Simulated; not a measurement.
**ErBi (Fm-3m): electron–phonon coupling and resistivity**

Aim: how strongly do electrons couple to phonons in ErBi (Fm-3m), and what resistivity does that give?

Main program and level: unnamed code; DFT PBEsol, scalar-relativistic, plane waves, PAW, the trivalent lanthanide norm-conserving with 4f in the core.

## 1. The starting structure

It takes space group Fm-3m (No. 225, cubic). Conventional cell: a = 6.186 Å, b = 6.186 Å, c = 6.186 Å, α = 90.00°, β = 90.00°, γ = 90.00°. Nearest to Er lie 6 Bi at 3.09 Å. Nearest to Bi lie 6 Er at 3.09 Å. Farther neighbours are not listed.

## 2. Relaxing cell and atoms

The structure is brought to rest under this functional.

input.yaml reads:

```yaml
crystal:
  lattice:
    - [0.0, 3.093, 3.093]
    - [3.093, 0.0, 3.093]
    - [3.093, 3.093, 0.0]
  atoms:
    - { symbol: Er, position: [0.5, 0.5, 0.5] }
    - { symbol: Bi, position: [0.0, 0.0, 0.0] }
kpoints:
  mp_grid: { grid: [8, 8, 8] }
hamiltonian:
  xc: pbesol
  pseudopotentials:
    kind: paw
    paw: { Er: "pseudopotentials/pbe/nc/lanthanide_3plus/Er.nc.paw" }
scf:
  occupations: { method: gaussian, width: 0.1 }
output:
  forces: true
  stress: true
  eigenvalues: true
relax:
  adjacent_minimum: "off"
  f_tol: 0.005
  max_steps: 80
  cell: { stress_tol: 0.05 }
```

The run is started by

```
$ dft run input.yaml --threads 4 --pin off --max-ram 10240MiB --backend cpu --events-out ev --progress --plain --runs-dir out
```

Numbers of over 12 decimals in the logs are rounded to 6 here.

Log:

```text
Warning: <dir> the record states the generating functional pbe (its physics header spells it `PBE`), which answers neither for hamiltonian.xc's functional nor for the pbesol family's — results may be inconsistent (PPs are generated against a specific XC)
Er: read from a norm-conserving record beside PAW files; such a site has no one-centre terms, and under a hybrid no exact exchange with its core (scaled_semilocal), whatever hamiltonian.pseudopotentials.frozen_core_exchange says
Engine: dft, aarch64-unknown-linux-gnu
Pseudopotentials: kind: paw
Pseudopotential: Er, nc, valence charge 11, recommended cutoff 761.918815 eV (normal), <dir>
Pseudopotential: Bi, paw, valence charge 15, recommended cutoff 420 eV (normal), Bi.paw
Functional definition: PBEsol
  exchange = pbesol_x
  correlation = pbesol_c
Crystal: 2 atoms, lattice volume = 59.179 Å³
Basis set: ecut = 761.918815 eV, 2741 PW (Γ), exchange–correlation on 80×80×80 points (8 copies of the dense FFT grid, shifted against one another)
Bands: 17, of which v1, the nominal top of the filled ones, is band 13 counted from 1 (12 counted from 0)
Symmetry: 48 space group operations
Space group: Fm-3m (ITA 225), of the structure as read, at distance tolerance 3.9e-5 Å
k-points: 29 of 512
Non-local potential: Er, projectors of the file, l = 0: 2, l = 1: 2, l = 2: 2, l = 3: 1
Non-local potential: Bi, projectors of the file, l = 0: 2, l = 1: 2, l = 2: 2, l = 3: 2
PAW form: soft (Blöchl's): semilocal exchange-correlation on the pseudo side does not see the compensation charge
PAW frozen core: Bi, regenerated for the run's functional, and the local potential with it (the file was generated under x = pbe(κ = 0.804, μ = 0.219515), c = pbe(β = 0.066725))
PAW one-centre angular grid: Bi, 590 points (default); XC on 64 Gauss nodes
Initial density: superposition of atomic densities (chi_scale 0.1, normalization cell, long waves kept (reshape's long-wave potential 0.00 eV rms))
Initial wavefunctions: pseudopotential atomic-orbital guess
Functional: x = pbesol(κ = 0.804, μ = 0.123457), c = pbesol(β = 0.046)
SCF iter   1: F=—  HF=-13469.446589 eV  |F-HF|=—  |Δ(HF+E_count)|=         —  Δρ=3.00e-2  dr2=5.85e-1  ethr=3.10e-3  ⟨swp⟩=5.3  Hψ=2184  notcnv=0
preconditioner: auto → Kerker (q_TF=auto, 2.379 Å⁻¹)  [metal: Δε(μ)=0.058 eV  Ē_g=6.719 eV  σ=0.100 eV  W_gap=0.32  n_scr=14 (ndim 8)  ℏωp=13.7 eV  f_vac=0.000  D(μ)=0.85/eV (n_scr^D=0)]
SCF iter   2: F=—  HF=-13469.296025 eV  |F-HF|=—  |Δ(HF+E_count)|=   1.51e-1  Δρ=1.59e-2  dr2=1.46e-1  ethr=2.25e-3  ⟨swp⟩=2.9  Hψ=983  notcnv=0  defer=1
SCF iter   3: F=—  HF=-13469.264699 eV  |F-HF|=—  |Δ(HF+E_count)|=   3.13e-2  Δρ=3.43e-3  dr2=4.95e-3  ethr=5.60e-4  ⟨swp⟩=2.3  Hψ=880  notcnv=0  defer=1
SCF iter   4: F=—  HF=-13469.266065 eV  |F-HF|=—  |Δ(HF+E_count)|=   1.37e-3  Δρ=6.32e-4  dr2=3.08e-4  ethr=1.90e-5  ⟨swp⟩=2.2  Hψ=843  notcnv=0  defer=1
SCF iter   5: F=—  HF=-13469.266080 eV  |F-HF|=—  |Δ(HF+E_count)|=   1.55e-5  Δρ=1.23e-4  dr2=1.06e-5  ethr=1.18e-6  ⟨swp⟩=2.1  Hψ=643  notcnv=0  defer=1
SCF iter   6: F=—  HF=-13469.266058 eV  |F-HF|=—  |Δ(HF+E_count)|=   2.20e-5  Δρ=2.66e-5  dr2=6.24e-7  ethr=4.06e-8  ⟨swp⟩=2.0  Hψ=867  notcnv=0  defer=1
SCF iter   7: F=-13469.266058 eV  HF=-13469.266058 eV  |F-HF|=4.96e-9  |Δ(HF+E_count)|=   2.77e-8  Δρ=7.60e-6  dr2=3.30e-8  ethr=3.85e-10  ⟨swp⟩=6.7  Hψ=2377  notcnv=0
SCF 1 converged in 7 iterations: F = -13469.266058 eV  dr2 = 3.30e-8
  greatest PAW one-centre occupation: 0.986 electrons in one spin orbital (limit 2), on the Bi atom at site 1 (counted from 0), in its partial waves of l = 2
relax step   1: F+E_penalty+E_count = -13469.26605833 eV  Δ(F+E_penalty+E_count) = +0.000e0 eV  max|allowed force component| = 1.689e-29 eV/Å  Δτ_max = 0.0000 Å  P = -0.093 GPa  Ω = 59.179 Å³  (7 SCF iters, dr2 threshold 1.00e-7 eV, accepted)
Crystal: 2 atoms, lattice volume = 59.022 Å³
Initial density: handed on by an earlier stage of this run
Initial wavefunctions: those handed on with the density
iter 1 solved again at ethr=1.11e-7 eV; its pass at ethr=3.10e-3 eV (dr2=2.89e-5 eV) is discarded
SCF iter   1: F=—  HF=-13469.266112 eV  |F-HF|=—  |Δ(HF+E_count)|=         —  Δρ=1.34e-4  dr2=2.40e-5  ethr=1.11e-7  ⟨swp⟩=3.0  Hψ=3117  notcnv=0
preconditioner: auto → Kerker (q_TF=auto, 2.380 Å⁻¹)  [metal: Δε(μ)=0.113 eV  Ē_g=6.978 eV  σ=0.100 eV  W_gap=0.49  n_scr=14 (ndim 8)  ℏωp=13.7 eV  f_vac=0.000  D(μ)=0.47/eV (n_scr^D=0)]
SCF iter   2: F=—  HF=-13469.266106 eV  |F-HF|=—  |Δ(HF+E_count)|=   5.85e-6  Δρ=7.71e-5  dr2=7.80e-6  ethr=9.24e-8  ⟨swp⟩=1.9  Hψ=532  notcnv=0
SCF iter   3: F=—  HF=-13469.266077 eV  |F-HF|=—  |Δ(HF+E_count)|=   2.86e-5  Δρ=1.24e-5  dr2=1.31e-7  ethr=3.00e-8  ⟨swp⟩=2.0  Hψ=603  notcnv=0
SCF iter   4: F=—  HF=-13469.266077 eV  |F-HF|=—  |Δ(HF+E_count)|=   6.12e-9  Δρ=4.83e-6  dr2=2.16e-8  ethr=8.27e-11  ⟨swp⟩=6.8  Hψ=2491  notcnv=0
SCF iter   5: F=-13469.266077 eV  HF=-13469.266077 eV  |F-HF|=3.09e-10  |Δ(HF+E_count)|=  9.79e-10  Δρ=1.11e-6  dr2=7.52e-10  ethr=8.27e-11  ⟨swp⟩=4.5  Hψ=1493  notcnv=0
SCF 2 converged in 5 iterations: F = -13469.266077 eV  dr2 = 7.52e-10
relax step   2: F+E_penalty+E_count = -13469.26607734 eV  Δ(F+E_penalty+E_count) = -1.901e-5 eV  max|allowed force component| = 1.407e-29 eV/Å  Δτ_max = 0.0000 Å  P = +0.070 GPa  Ω = 59.022 Å³  energy of the carried Pulay correction = +7.934e-6 eV  (5 SCF iters, dr2 threshold 2.15e-8 eV, accepted)
Crystal: 2 atoms, lattice volume = 59.090 Å³
iter 1 solved again at ethr=1.87e-8 eV; its pass at ethr=3.10e-3 eV (dr2=4.87e-6 eV) is discarded
SCF iter   1: F=—  HF=-13469.266090 eV  |F-HF|=—  |Δ(HF+E_count)|=         —  Δρ=5.68e-5  dr2=4.31e-6  ethr=1.87e-8  ⟨swp⟩=2.9  Hψ=3110  notcnv=0
preconditioner: auto → Kerker (q_TF=auto, 2.379 Å⁻¹)  [metal: Δε(μ)=0.117 eV  Ē_g=6.977 eV  σ=0.100 eV  W_gap=0.50  n_scr=14 (ndim 8)  ℏωp=13.7 eV  f_vac=0.000  D(μ)=0.46/eV (n_scr^D=0)]
SCF iter   2: F=—  HF=-13469.266089 eV  |F-HF|=—  |Δ(HF+E_count)|=   1.00e-6  Δρ=3.21e-5  dr2=1.34e-6  ethr=1.66e-8  ⟨swp⟩=2.0  Hψ=537  notcnv=0
SCF iter   3: F=—  HF=-13469.266089 eV  |F-HF|=—  |Δ(HF+E_count)|=   4.94e-7  Δρ=5.40e-6  dr2=2.60e-8  ethr=5.17e-9  ⟨swp⟩=2.0  Hψ=598  notcnv=0
SCF iter   4: F=-13469.266089 eV  HF=-13469.266089 eV  |F-HF|=4.35e-10  |Δ(HF+E_count)|=   4.38e-9  Δρ=1.91e-6  dr2=3.22e-9  ethr=4.74e-11  ⟨swp⟩=5.7  Hψ=2154  notcnv=0
SCF 3 converged in 4 iterations: F = -13469.266089 eV  dr2 = 3.22e-9
relax step   3: F+E_penalty+E_count = -13469.26608869 eV  Δ(F+E_penalty+E_count) = -1.136e-5 eV  max|allowed force component| = 8.073e-29 eV/Å  Δτ_max = 0.0000 Å  P = -0.000 GPa  Ω = 59.090 Å³  energy of the carried Pulay correction = +4.519e-6 eV  (4 SCF iters, dr2 threshold 1.23e-8 eV, accepted)
Initial wavefunctions: pseudopotential atomic-orbital guess (no wavefunctions were taken with the density)
iter 1 solved again at ethr=3.86e-8 eV; its pass at ethr=3.10e-3 eV (dr2=1.00e-5 eV) is discarded
SCF iter   1: F=—  HF=-13469.266099 eV  |F-HF|=—  |Δ(HF+E_count)|=         —  Δρ=2.34e-6  dr2=3.60e-9  ethr=3.86e-8  ⟨swp⟩=3.7  Hψ=3981  notcnv=0
preconditioner: auto → Kerker (q_TF=auto, 2.379 Å⁻¹)  [metal: Δε(μ)=0.116 eV  Ē_g=6.976 eV  σ=0.100 eV  W_gap=0.50  n_scr=14 (ndim 8)  ℏωp=13.7 eV  f_vac=0.000  D(μ)=0.46/eV (n_scr^D=0)]
SCF iter   2: F=—  HF=-13469.266083 eV  |F-HF|=—  |Δ(HF+E_count)|=   1.60e-5  Δρ=1.50e-6  dr2=1.68e-9  ethr=1.38e-11  ⟨swp⟩=3.2  Hψ=1156  notcnv=0
SCF iter   3: F=—  HF=-13469.266083 eV  |F-HF|=—  |Δ(HF+E_count)|=  7.28e-12  Δρ=4.45e-7  dr2=1.35e-10  ethr=6.45e-12  ⟨swp⟩=2.1  Hψ=613  notcnv=0
SCF iter   4: F=—  HF=-13469.266083 eV  |F-HF|=—  |Δ(HF+E_count)|=  1.82e-11  Δρ=2.59e-7  dr2=3.15e-11  ethr=1.00e-12  ⟨swp⟩=1.0  Hψ=494  notcnv=0
SCF iter   5: F=-13469.266083 eV  HF=-13469.266083 eV  |F-HF|=0.00e0  |Δ(HF+E_count)|=  7.28e-12  Δρ=4.66e-8  dr2=8.28e-13  ethr=1.00e-12  ⟨swp⟩=6.9  Hψ=2526  notcnv=0
SCF 4 converged in 5 iterations: F = -13469.266083 eV  dr2 = 8.28e-13
relax step   4: F+E_penalty+E_count = -13469.26608324 eV  Δ(F+E_penalty+E_count) = +5.452e-6 eV  max|allowed force component| = 4.812e-29 eV/Å  Δτ_max = 0.0000 Å  P = -0.000 GPa  Ω = 59.090 Å³  stress off target by 2.44e-4 GPa  SCF on the basis re-selected at this cell (its energy is not comparable with the rows above)  (5 SCF iters)
basis re-selected at this cell: Δ(F+E_penalty+E_count) = +5.452e-6 eV, ΔP = -0.000 GPa vs the last step (what re-selecting the basis moved, of the pressure what is left beyond the Pulay correction that the steps carried, after the strain that the cell walked since its last selection, with what the two solves' SCF thresholds leave and, on support functions, any second-order correction that the steps lacked; it is no m [...]
SCF converged after 5 iterations
Free energy (F): -13469.266083 eV
Harris-Foulkes:  -13469.266083 eV  (|F-HF|=0.00e0)
Internal energy: -13469.263769 eV  (E = F + TS)
E sigma→0 (E₀):  -13469.264926 eV
Entropy (-TS):   -0.002315 eV (-1.157 meV/atom)
Fermi energy:    11.267442 eV
--- Per-component energies (eV) ---
  E_band       = -215.221740
  E_kinetic    = 608.322181
  E_local      = -2049.534199  (includes V_loc(G=0)·N_el)
  E_nonlocal   = 553.045438
  E_hartree    = 656.336909
  E_xc         = -461.114745
  E_vxc        = -351.915452  (∫ρ·V_xc dr)
  E_paw        = -10510.367682  (= ΣΔE_a)
  E_vpaw       = -287.813531  (= ΣTr[D̂ρ^β])
  E_aug_tail   = 0.000021  (compensation charges beyond the density's cutoff)
  E_ewald      = -2266.041444
  E_core_change = 0.089752  (= ΣΔE_core)
  E_smearing   = -0.002315  (= −TS)
  E_closure    = 0.000000  (closes the sum)
  Σ components = -13469.266083   (vs F -13469.266083, Δ=0.00e0)
--- Forces (eV/Å), atoms counted from 1 ---
  atom   1  Er    -0.00000000     0.00000000    -0.00000000
  atom   2  Bi     0.00000000    -0.00000000     0.00000000
  max |Σ_I F_I| component: 8.89e-29 eV/Å
--- Stress (GPa, compression-positive) ---
       -0.000244      -0.000000      -0.000000
       -0.000000      -0.000244      -0.000000
       -0.000000      -0.000000      -0.000244
  P = ⅓ Tr σ = -0.0002 GPa (-0.002 kbar)
--- Band table (eV; the first three rows and the last of 29) ---
  k-point 0: bands = [... 9 lower, -0.3429, 12.1911, 12.1911, 12.1911, 12.3337, 12.3337, 12.3337, 13.1615]
  k-point 1: bands = [... 9 lower, -0.1882, 10.3617, 11.1701, 11.1701, 12.6152, 12.6152, 12.6319, 14.3301]
  k-point 2: bands = [... 9 lower, 0.2274, 8.4664, 10.1851, 10.1851, 12.7805, 13.0880, 13.0880, 16.0300]
  k-point 28: bands = [... 9 lower, 0.9004, 8.6341, 8.6341, 8.6701, 13.5923, 13.5923, 13.8023, 14.8585]
--- Relaxed structure (3 steps of the walk, 3 accepted, 1 SCFs on fresh bases) ---
  F+E_penalty+E_count = -13469.26608324 eV   max|allowed force component| = 4.812e-29 eV/Å   (the final SCF, on the basis selected at the relaxed cell)
  cell:  # Å, volume = 59.0899 Å³
    - [0, 3.091441, 3.091441]
    - [3.091441, 0, 3.091441]
    - [3.091441, 3.091441, 0]
  atoms:
    - { symbol: Er, position: [0.500000, 0.500000, 0.500000] }
    - { symbol: Bi, position: [0, 0, 0] }
```

Run time: 5 s. Hardware: 4 threads of Arm Neoverse V1, shared host; peak memory 0.45 GiB; 18 s of CPU time.

The files freeze the 4f shell of Er into the core, so its moment is left out.

Little changed from the start: no atom moved by 0.005 Å and no cell edge by 0.1 %.

This step gave:

```yaml
pressure: -2.44e-4 GPa
volume_per_atom: 29.54 Å³
metallic_on_mesh: yes
gap_on_the_k_mesh: 0 eV
```

The largest force is now zero by symmetry and the largest stress component 2.4e-4 GPa, small enough for phonons.

(Continued in part 2 of 4.)

[Logs are printed without paths, hosts, clocks, repeated set-up lines and the standing remarks that a program may print on its own settings, such as how far it seeks lower states.]

[Hosts, paths, dates, database ids (printed as entryN), source tags and the programs' standing remarks are cut or masked in the printed files.]
